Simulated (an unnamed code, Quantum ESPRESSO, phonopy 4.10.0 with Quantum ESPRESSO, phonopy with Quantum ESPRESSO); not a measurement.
**RbBaIF2 (P4/mmm): converging finite-displacement phonons**

Wanted: convergence of finite-displacement phonons of RbBaIF2 (P4/mmm).

Method: DFT PBE, scalar-relativistic, plane waves, JTH PAW pseudopotentials (first level), in Quantum ESPRESSO 7.5.

This is a report of a sequence of runs, with most program output left out.

The structure was built from a prototype and need not be the compound's stable phase.

### Step 1. Set-up

It takes space group P4/mmm (No. 123, tetragonal). Conventional cell: a = 5.762 Å, b = 5.762 Å, c = 5.762 Å, α = 90.00°, β = 90.00°, γ = 90.00°. Rb has 8 F at 4.07 Å and 4 I at 4.07 Å nearest. Nearest to Ba lie 4 F at 2.88 Å and 2 I at 2.88 Å. F has 2 Ba at 2.88 Å nearest. Nearest to I lie 2 Ba at 2.88 Å and 4 Rb at 4.07 Å. Farther neighbours and most contacts between anions are not listed.

As a file:

```cif
data_structure
_symmetry_space_group_name_H-M 'P4/mmm'
_symmetry_Int_Tables_number 123
_cell_length_a 5.7618
_cell_length_b 5.7618
_cell_length_c 5.7618
_cell_angle_alpha 90.000
_cell_angle_beta 90.000
_cell_angle_gamma 90.000
_cell_volume 191.28
loop_
_atom_site_label
_atom_site_type_symbol
_atom_site_symmetry_multiplicity
_atom_site_Wyckoff_symbol
_atom_site_fract_x
_atom_site_fract_y
_atom_site_fract_z
_atom_site_occupancy
Rb1 Rb 1 a 0.00000 0.00000 0.00000 1
Ba1 Ba 1 d 0.50000 0.50000 0.50000 1
F1 F 2 e 0.50000 0.00000 0.50000 1
I1 I 1 c 0.50000 0.50000 0.00000 1
```

### Step 2. A first look

A cheap run with smearing and empty bands tells whether the crystal has a gap, which sets the smearing width and the k meshes later on.

This step: DFT PBE, scalar-relativistic, plane waves, PAW; PAW set soft_1 (unnamed code).

The input, input.yaml:

```yaml
crystal:
  lattice:
    - [5.7618, 0.0, 0.0]
    - [0.0, 5.7618, 0.0]
    - [0.0, 0.0, 5.7618]
  atoms:
    - { symbol: Rb, position: [0.0, 0.0, 0.0] }
    - { symbol: Ba, position: [0.5, 0.5, 0.5] }
    - { symbol: F, position: [0.5, 0.0, 0.5] }
    - { symbol: F, position: [0.0, 0.5, 0.5] }
    - { symbol: I, position: [0.5, 0.5, 0.0] }
kpoints:
  mp_grid: { grid: [4, 4, 4] }
hamiltonian:
  xc: pbe
  pseudopotentials: { kind: paw, paw: { folder: soft_1 } }
scf:
  occupations: { method: gaussian, width: 0.1 }
output:
  forces: true
  stress: true
  eigenvalues: true
```

On the command line:

```
$ dft run input.yaml --threads 2 --pin off --max-ram 5120MiB --backend cpu --events-out ev --progress --plain --runs-dir out
```

Wall time 3.6 s (2 threads of Arm Neoverse V2, shared host); peak memory 0.46 GiB; 7 s of CPU time.

Worked out from the results:

```yaml
pressure: 2.219 GPa
gap_on_the_k_mesh: 2.973 eV
volume_per_atom: 38.26 Å³
```

A gap of 3.0 eV opens on this mesh, so the crystal is taken as an insulator; the start stands at 2.2 GPa.

### Step 3. The level's own cell, Quantum ESPRESSO PBE

A level has its own equilibrium cell, which is sought here. Plane waves with JTH PAW potentials: the basis doesn't move with the atoms and converges with the cutoff.

This step: DFT PBE, scalar-relativistic, plane waves, JTH PAW pseudopotentials (Quantum ESPRESSO 7.5).

The input, relax.py:

```python
import os
import numpy as np
from ase.io import read, write
from ase.calculators.espresso import Espresso, EspressoProfile
from ase.constraints import FixSymmetry
from ase.optimize import BFGS
from ase.filters import FrechetCellFilter

def calculator(label):
    return Espresso(profile=EspressoProfile(command='mpirun -n 2 pw.x -nk 2', pseudo_dir=os.path.abspath('pseudo')), directory=label,
                    pseudopotentials={'Rb': 'Rb.upf', 'Ba': 'Ba.upf', 'F': 'F.upf', 'I': 'I.upf'}, kpts=(4, 4, 4),
                    input_data=dict(ecutwfc=88.0, ecutrho=440.0, occupations='smearing', smearing='gaussian', degauss=0.002, conv_thr=1e-10,
                                    mixing_beta=0.7, electron_maxstep=200, tprnfor=True, tstress=True))

atoms = read('POSCAR')
atoms.set_constraint(FixSymmetry(atoms, symprec=1e-3))
atoms.calc = calculator('relax')
opt = BFGS(FrechetCellFilter(atoms), trajectory='relax.traj')
if not opt.run(fmax=0.002, steps=80):
    raise RuntimeError('relaxation not converged')
print('cell', atoms.cell.cellpar().round(4), 'volume per atom', round(atoms.get_volume() / len(atoms), 4))
```

The input, POSCAR:

```
Rb Ba F  I 
 1.0000000000000000
     5.7618000000000000    0.0000000000000000    0.0000000000000000
     0.0000000000000000    5.7618000000000000    0.0000000000000000
     0.0000000000000000    0.0000000000000000    5.7618000000000000
 Rb  Ba  F   I  
   1   1   2   1
Direct
  0.0000000000000000  0.0000000000000000  0.0000000000000000
  0.5000000000000000  0.5000000000000000  0.5000000000000000
  0.5000000000000000  0.0000000000000000  0.5000000000000000
  0.0000000000000000  0.5000000000000000  0.5000000000000000
  0.5000000000000000  0.5000000000000000  0.0000000000000000
```

On the command line:

```
$ python relax.py
```

The run was cut off at its time limit.

No relaxed cell came of it, so the runs below take the starting cell.

### Step 4. Forces on displaced atoms, cutoff 20 Ry

At the zone centre all cells move alike, so single atoms of the unit cell are moved, by 0.02 Å along the few directions that symmetry leaves unlike. No relaxation ended before, so this is the starting cell.

The input, forces.py:

```python
import os
import numpy as np
from ase.io import read, write
from ase.calculators.espresso import Espresso, EspressoProfile
from glob import glob

def calculator(label):
    return Espresso(profile=EspressoProfile(command='mpirun -n 2 pw.x -nk 2', pseudo_dir=os.path.abspath('pseudo')), directory=label,
                    pseudopotentials={'Rb': 'Rb.upf', 'Ba': 'Ba.upf', 'F': 'F.upf', 'I': 'I.upf'}, kpts=(4, 4, 4),
                    input_data=dict(ecutwfc=20.0, ecutrho=100.0, occupations='smearing', smearing='gaussian', degauss=0.002, conv_thr=1e-10,
                                    mixing_beta=0.7, electron_maxstep=200, tprnfor=True, tstress=False))

forces = []
for name in sorted(glob('POSCAR-*')):
    atoms = read(name, format='vasp')
    atoms.calc = calculator(name.replace('POSCAR', 'disp'))
    forces.append(atoms.get_forces())
    print(name, 'energy', round(atoms.get_potential_energy(), 6), 'eV  largest force', round(float(abs(forces[-1]).max()), 5), 'eV/A', flush=True)
np.save('forces.npy', np.array(forces))
```

POSCAR is that of step 3.

The input, displace.py:

```python
import phonopy
from phonopy.interface.calculator import read_crystal_structure, write_supercells_with_displacements

cell, info = read_crystal_structure('POSCAR', interface_mode='vasp')
ph = phonopy.Phonopy(cell, supercell_matrix=[1, 1, 1], primitive_matrix='P')
ph.generate_displacements(distance=0.02)
write_supercells_with_displacements('vasp', ph.supercell, ph.supercells_with_displacements)
ph.save('phonopy_disp.yaml')
print(len(ph.supercells_with_displacements), 'displaced supercells of', len(ph.supercell), 'atoms')
```

On the command line:

```
$ python displace.py
$ python forces.py
```

The largest force components lie between 0.0077 and 0.32 eV/Å.

### Step 5. From forces to phonons, cutoff 20 Ry

Forces over shifts give the constants, symmetry fills in the rest, and the drift of the forces is removed so that the acoustic modes vanish at Γ.

The input, phonons.py:

```python
import numpy as np
import phonopy

ph = phonopy.load('phonopy_disp.yaml', produce_fc=False, is_nac=False)
f = np.load('forces.npy')
ph.forces = f - f.mean(axis=1, keepdims=True)
ph.produce_force_constants()
ph.symmetrize_force_constants()
ph.run_qpoints([[0, 0, 0]])
print('THz', np.round(ph.qpoints.frequencies[0], 3))
ph.set_irreps([0, 0, 0], degeneracy_tolerance=0.05)
ph.show_irreps()
```

On the command line:

```
$ python phonons.py
```

Numbers from this step:

```
highest optical zone-centre mode (no LO-TO term) : 299.0 cm⁻¹
lowest optical zone-centre mode                  : -129.1 cm⁻¹
```

No LO-TO term; unit eigenvectors of the mass-weighted matrix. The modes at Γ (shares of kinetic energy by element, %) (negative means imaginary):

```csv
mode,frequency (cm⁻¹),Rb %,Ba %,F %,I %
1,-129.1,0,43,41,16
2,-129.1,0,43,41,16
3,-85.8,2,8,56,34
4,-85.8,2,8,56,34
5,-61.2,70,5,21,4
6,-30.7,71,4,8,17
7,-30.7,71,4,8,17
8,0.0,22,35,10,33
9,0.0,22,35,10,33
10,0.0,22,35,10,33
11,17.7,0,0,100,0
12,107.6,8,10,69,13
13,113.1,5,10,85,0
14,113.1,5,10,85,0
15,299.0,0,49,0,50
```

Displacements in mode 1 (-129.1 cm⁻¹), the largest set to 1:
```
Rb1  0.00  0.00  0.00
Ba2  0.38  0.01  0.00
F3  -0.14 -0.02  0.00
F4  -1.00  0.00  0.00
I5  -0.25 -0.01  0.00
```

Displacements in mode 6 (-30.7 cm⁻¹), the largest set to 1:
```
Rb1  1.00  0.43  0.00
Ba2 -0.19 -0.08  0.00
F3  -0.67  0.10  0.00
F4   0.23 -0.29  0.00
I5  -0.40 -0.17  0.00
```

The lowest optical mode at Γ is imaginary, 129i cm⁻¹.

### Step 6. Displaced cells, cutoff 30 Ry

The cutoff sets the plane-wave basis or, with atomic orbitals, the real-space grid on which the energy ripples as atoms move; second derivatives magnify both errors, so it is scanned. No relaxation ended before, so this is the starting cell.

Edit forces.py of step 4 so:

```diff
@@ -9,3 +9,3 @@
                     pseudopotentials={'Rb': 'Rb.upf', 'Ba': 'Ba.upf', 'F': 'F.upf', 'I': 'I.upf'}, kpts=(4, 4, 4),
-                    input_data=dict(ecutwfc=20.0, ecutrho=100.0, occupations='smearing', smearing='gaussian', degauss=0.002, conv_thr=1e-10,
+                    input_data=dict(ecutwfc=30.0, ecutrho=150.0, occupations='smearing', smearing='gaussian', degauss=0.002, conv_thr=1e-10,
                                     mixing_beta=0.7, electron_maxstep=200, tprnfor=True, tstress=False))
```

POSCAR is that of step 4.

displace.py is that of step 4.

On the command line:

```
$ python displace.py
$ python forces.py
```

The largest force components lie between 0.0059 and 0.33 eV/Å.

### Step 7. Force constants by phonopy, cutoff 30 Ry

phonons.py is that of step 5.

On the command line:

```
$ python phonons.py
```

The highest optical mode goes from 299.0 cm⁻¹ in the first run to 299.4 cm⁻¹ in the same cell.

### Step 8. Side by side: Quantum ESPRESSO PBE JTH PAW 20 and Quantum ESPRESSO PBE JTH PAW 30

Modes are matched by rank at each shared wavevector, so modes of unlike symmetry can be paired where their order differs.

Worked out from the results:

```yaml
root_mean_square_difference: 17.44 cm⁻¹
largest_difference: 47.73 cm⁻¹
```

Mode numbers are those of the first run; the acoustic modes at Γ are left out. Frequencies side by side, by row:

```csv
q (reciprocal lattice),mode,Quantum ESPRESSO PBE JTH PAW 20 (cm⁻¹),Quantum ESPRESSO PBE JTH PAW 30 (cm⁻¹)
0 0 0,1,-129.1,-120.2
0 0 0,2,-129.1,-120.2
0 0 0,3,-85.77,-67.38
0 0 0,4,-85.77,-67.38
0 0 0,5,-61.19,-50.3
0 0 0,6,-30.74,-16.6
0 0 0,7,-30.74,-16.6
0 0 0,11,17.7,65.43
0 0 0,12,107.6,110.8
0 0 0,13,113.1,110.8
0 0 0,14,113.1,114.3
0 0 0,15,299,299.4
```

The largest difference on the solved modes is 47.7 cm⁻¹, 16 % of the first level's highest frequency, between 18 and 65 cm⁻¹ as paired by rank.

### Step 9. Forces on displaced atoms, cutoff 40 Ry

No relaxation ended before, so this is the starting cell.

Edit forces.py of step 6 so:

```diff
@@ -9,3 +9,3 @@
                     pseudopotentials={'Rb': 'Rb.upf', 'Ba': 'Ba.upf', 'F': 'F.upf', 'I': 'I.upf'}, kpts=(4, 4, 4),
-                    input_data=dict(ecutwfc=30.0, ecutrho=150.0, occupations='smearing', smearing='gaussian', degauss=0.002, conv_thr=1e-10,
+                    input_data=dict(ecutwfc=40.0, ecutrho=200.0, occupations='smearing', smearing='gaussian', degauss=0.002, conv_thr=1e-10,
                                     mixing_beta=0.7, electron_maxstep=200, tprnfor=True, tstress=False))
```

POSCAR is that of step 6.

displace.py is that of step 6.

On the command line:

```
$ python displace.py
$ python forces.py
```

The largest force components lie between 0.0075 and 0.32 eV/Å.

### Step 10. From forces to phonons, cutoff 40 Ry

phonons.py is that of step 7.

On the command line:

```
$ python phonons.py
```

The highest optical mode goes from 299.0 cm⁻¹ in the first run to 299.3 cm⁻¹ in the same cell.

### Step 11. The two compared: Quantum ESPRESSO PBE JTH PAW 20 and Quantum ESPRESSO PBE JTH PAW 40

Modes are paired by rank here, not by symmetry.

Worked out from the results:

| Property | Result |
| --- | --- |
| root-mean-square difference | 15.03 cm⁻¹ |
| largest difference | 44.82 cm⁻¹ |

Mode numbers are those of the first run; the acoustic modes at Γ are left out. Frequencies side by side, by row:

```csv
q (reciprocal lattice),mode,Quantum ESPRESSO PBE JTH PAW 20 (cm⁻¹),Quantum ESPRESSO PBE JTH PAW 40 (cm⁻¹)
0 0 0,1,-129.1,-122.1
0 0 0,2,-129.1,-122.1
0 0 0,3,-85.77,-72.01
0 0 0,4,-85.77,-72.01
0 0 0,5,-61.19,-60.03
0 0 0,6,-30.74,-31.82
0 0 0,7,-30.74,-31.82
0 0 0,11,17.7,62.52
0 0 0,12,107.6,100.5
0 0 0,13,113.1,100.5
0 0 0,14,113.1,109.9
0 0 0,15,299,299.3
```

The largest difference on the solved modes is 44.8 cm⁻¹, 15 % of the first level's highest frequency, between 18 and 63 cm⁻¹ as paired by rank.

### Step 12. Displaced cells, cutoff 50 Ry

Edit forces.py of step 9 so:

```diff
@@ -9,3 +9,3 @@
                     pseudopotentials={'Rb': 'Rb.upf', 'Ba': 'Ba.upf', 'F': 'F.upf', 'I': 'I.upf'}, kpts=(4, 4, 4),
-                    input_data=dict(ecutwfc=40.0, ecutrho=200.0, occupations='smearing', smearing='gaussian', degauss=0.002, conv_thr=1e-10,
+                    input_data=dict(ecutwfc=50.0, ecutrho=250.0, occupations='smearing', smearing='gaussian', degauss=0.002, conv_thr=1e-10,
                                     mixing_beta=0.7, electron_maxstep=200, tprnfor=True, tstress=False))
```

POSCAR is that of step 9.

displace.py is that of step 9.

On the command line:

```
$ python displace.py
$ python forces.py
```

The largest force components lie between 0.0065 and 0.33 eV/Å.

### Step 13. Force constants by phonopy, cutoff 50 Ry

phonons.py is that of step 10.

On the command line:

```
$ python phonons.py
```

The highest optical mode goes from 299.0 cm⁻¹ in the first run to 299.4 cm⁻¹ in the same cell.

### Step 14. Side by side: Quantum ESPRESSO PBE JTH PAW 20 and Quantum ESPRESSO PBE JTH PAW 50

Numbers from this step:

```yaml
root_mean_square_difference: 16.64 cm⁻¹
largest_difference: 52.54 cm⁻¹
```

Mode numbers are those of the first run; the acoustic modes at Γ are left out. Frequencies side by side, by row:

```csv
q (reciprocal lattice),mode,Quantum ESPRESSO PBE JTH PAW 20 (cm⁻¹),Quantum ESPRESSO PBE JTH PAW 50 (cm⁻¹)
0 0 0,1,-129.1,-121.1
0 0 0,2,-129.1,-121.1
0 0 0,3,-85.77,-71.63
0 0 0,4,-85.77,-71.63
0 0 0,5,-61.19,-56.95
0 0 0,6,-30.74,-30.07
0 0 0,7,-30.74,-30.07
0 0 0,11,17.7,70.24
0 0 0,12,107.6,110.6
0 0 0,13,113.1,110.6
0 0 0,14,113.1,112.5
0 0 0,15,299,299.4
```

The largest difference on the solved modes is 52.5 cm⁻¹, 18 % of the first level's highest frequency, between 18 and 70 cm⁻¹ as paired by rank.

### Step 15. The ladder

Results are set side by side.

Optical modes at the zone centre, no LO-TO term. Levels:

```csv
level,volume (Å³/atom),highest (cm⁻¹),median (cm⁻¹),lowest optical (cm⁻¹),imaginary modes
Quantum ESPRESSO PBE JTH PAW 20,38.26,299,-30.7,-129.1,7
Quantum ESPRESSO PBE JTH PAW 30,38.26,299.4,-16.6,-120.2,7
Quantum ESPRESSO PBE JTH PAW 40,38.26,299.3,-31.8,-122.1,7
Quantum ESPRESSO PBE JTH PAW 50,38.26,299.4,-30.1,-121.1,7
```

The highest mode spans 299.0 to 299.4 cm⁻¹ over the rows.

### Step 16. Results

```
highest and lowest optical mode, Quantum ESPRESSO PBE JTH PAW 20 : 299 and -129 cm⁻¹
highest and lowest optical mode, Quantum ESPRESSO PBE JTH PAW 30 : 299 and -120 cm⁻¹
highest and lowest optical mode, Quantum ESPRESSO PBE JTH PAW 40 : 299 and -122 cm⁻¹
highest and lowest optical mode, Quantum ESPRESSO PBE JTH PAW 50 : 299 and -121 cm⁻¹
highest optical zone-centre mode (no LO-TO term) (first level)   : 299.0 cm⁻¹
```

In words: No other member stays within 3 cm⁻¹ of the first run. With Quantum ESPRESSO PBE the optical modes of RbBaIF2 at the zone centre run from 129i to 299 cm⁻¹, so the structure is a saddle point at this level. Without the LO-TO term the highest polar mode is the transverse one. Every level has imaginary modes at the zone centre, so this structure is a saddle point. Against the first run, Quantum ESPRESSO PBE JTH PAW 40 comes nearest (44.8 cm⁻¹ at most) and Quantum ESPRESSO PBE JTH PAW 50 is farthest (52.5 cm⁻¹). The first run is the reference of this series, not a converged limit; all members share the starting cell, since no relaxation ended. These are harmonic frequencies in the cell as listed, which was not relaxed: anharmonic shifts and linewidths are left out, and soft modes can hang on that cell. Spin-orbit coupling is left out, which can matter for the heavy elements here. The structure is a hypothetical one, built on a prototype.

[Host names and launcher messages were left out of these logs when they were recorded.]

[Logs are printed without paths, hosts, clocks, repeated set-up lines and the standing remarks that a program may print on its own settings, such as how far it seeks lower states.]

[Hosts, paths, dates, database ids (printed as entryN), source tags and the programs' standing remarks are cut or masked in the printed files.]
